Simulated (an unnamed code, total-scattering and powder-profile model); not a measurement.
## CoCuAs₂Se₂: what the settings do to G(r)

Space group P2/m (no. 10), a = 4.9343 Å, b = 3.6974 Å, c = 5.8495 Å, β = 91.45°.

| site | atom | x | y | z |
| --- | --- | --- | --- | --- |
| 2m | Se | 0.8048 | 0 | 0.3562 |
| 2n | As | 0.2899 | 1/2 | 0.1133 |
| 1h | Cu | 1/2 | 1/2 | 1/2 |
| 1a | Co | 0 | 0 | 0 |

The structure is made up (other elements in a known structure type) and was relaxed with DFT (PBE) in that symmetry; it need not be stable.

Simulated PDF in the usual small-box form: Gaussian pair peaks weighted by bi bj/⟨b⟩² (atomic numbers for X-rays), the baseline −4πρ₀r, resolution damping and a Fourier cut at Qmax. Base settings: X-ray weights (bi = Z), Uiso Se 0.006, As 0.0047, Cu 0.0047, Co 0.0048 Å², Qmax 30 Å⁻¹, Qdamp 0.02 Å⁻¹, Qbroad 0.017 Å⁻¹, δ₂ 2.5 Å², r up to 12.0 Å.

Maxima of clear prominence from the shortest distance on (24 at most), r in Å (G in Å⁻²): 2.47 (5.0), 3.38 (3.2), 3.69 (2.1), 4.42 (1.5), 4.93 (-0.8), 5.78 (2.0), 6.24 (3.4), 7.74 (3.9), 8.59 (1.5), 9.40 (0.3), 10.00 (1.3), 10.63 (4.2), 11.32 (0.1).

Change: Qmax removed.

Maxima: 2.47 (5.0), 3.38 (3.2), 3.69 (2.1), 4.42 (1.5), 4.93 (-0.8), 5.78 (2.0), 6.24 (3.4), 7.74 (3.9), 8.59 (1.5), 9.40 (0.3), 10.00 (1.3), 10.63 (4.2), 11.32 (0.1). Against the base, the maximum nearest 2.47 Å goes from 5.0 to 5.0 Å⁻² (shells may merge or split there), the r.m.s. of G beyond 8.4 Å goes from 1.34 to 1.34 and the largest change of G is +0.0 Å⁻², at 2.3 Å. Qmax sets the resolution: a lower cut widens all peaks alike and adds ripples of period 2π/Qmax.

Change: Qmax to 8.

Maxima: 2.46 (2.5), 3.49 (2.6), 4.33 (0.7), 6.49 (1.5), 7.72 (1.9), 8.63 (1.3), 9.73 (0.6), 10.71 (1.3). Against the base, the maximum nearest 2.47 Å goes from 5.0 to 2.5 Å⁻² (shells may merge or split there), the r.m.s. of G beyond 8.4 Å goes from 1.34 to 0.80, the largest change of G is -2.9 Å⁻², at 10.6 Å and the ripple well below the shortest distance goes from 0.01 to 0.18. Qmax sets the resolution: a lower cut widens all peaks alike and adds ripples of period 2π/Qmax.

Change: Qdamp to 0.08.

Maxima: 2.47 (4.9), 3.38 (3.1), 3.69 (2.0), 4.42 (1.4), 4.93 (-0.7), 5.78 (1.8), 6.24 (3.0), 7.74 (3.2), 8.59 (1.2), 9.40 (0.3), 10.00 (0.9), 10.63 (3.0), 11.32 (0.1). Against the base, the maximum nearest 2.47 Å goes from 5.0 to 4.9 Å⁻² (shells may merge or split there), the r.m.s. of G beyond 8.4 Å goes from 1.34 to 0.97 and the largest change of G is -1.2 Å⁻², at 10.6 Å. Qdamp scales G by exp(−(Qdamp r)²/2), so it lowers the near peaks least.

Change: δ₂ to 0.

Maxima: 2.47 (4.1), 3.38 (2.7), 3.69 (1.9), 4.42 (1.4), 4.93 (-0.9), 5.77 (1.9), 6.24 (3.2), 7.74 (3.8), 8.59 (1.5), 9.40 (0.3), 10.00 (1.2), 10.63 (4.2), 11.31 (0.1). Against the base, the maximum nearest 2.47 Å goes from 5.0 to 4.1 Å⁻² (shells may merge or split there), the r.m.s. of G beyond 8.4 Å goes from 1.34 to 1.33 and the largest change of G is -0.9 Å⁻², at 2.5 Å. δ₂ narrows mostly the nearest peaks, as correlated motion does.

**Question.** One more setting was changed from the base, and the maxima became 2.50 (5.3), 3.38 (3.8), 3.69 (2.5), 4.45 (1.2), 4.94 (-0.6), 5.80 (1.5), 6.24 (4.0), 7.73 (3.7), 8.59 (1.3), 8.91 (0.9), 9.42 (0.3), 10.03 (0.9), 10.63 (4.4), 11.09 (-0.3), 11.29 (-0.4). Which, and how?

Against the base, the maximum nearest 2.47 Å goes from 5.0 to 5.3 Å⁻² (shells may merge or split there), the r.m.s. of G beyond 8.4 Å goes from 1.34 to 1.39 and the largest change of G is -1.3 Å⁻², at 2.4 Å. The change: the radiation to neutrons. Distances stay, weights change with bi bj.

Measured cost of a run of the study that this comes from (unnamed code, cell relaxation, PBE, spin-polarised, CoCuAs2Se2, 6 atoms, k-mesh 5×7×5, cutoff 420 eV): 1.7 min on 4 threads of AMD EPYC 7B13 (Zen 3), shared host.

[A formula made up here can match a known compound.]
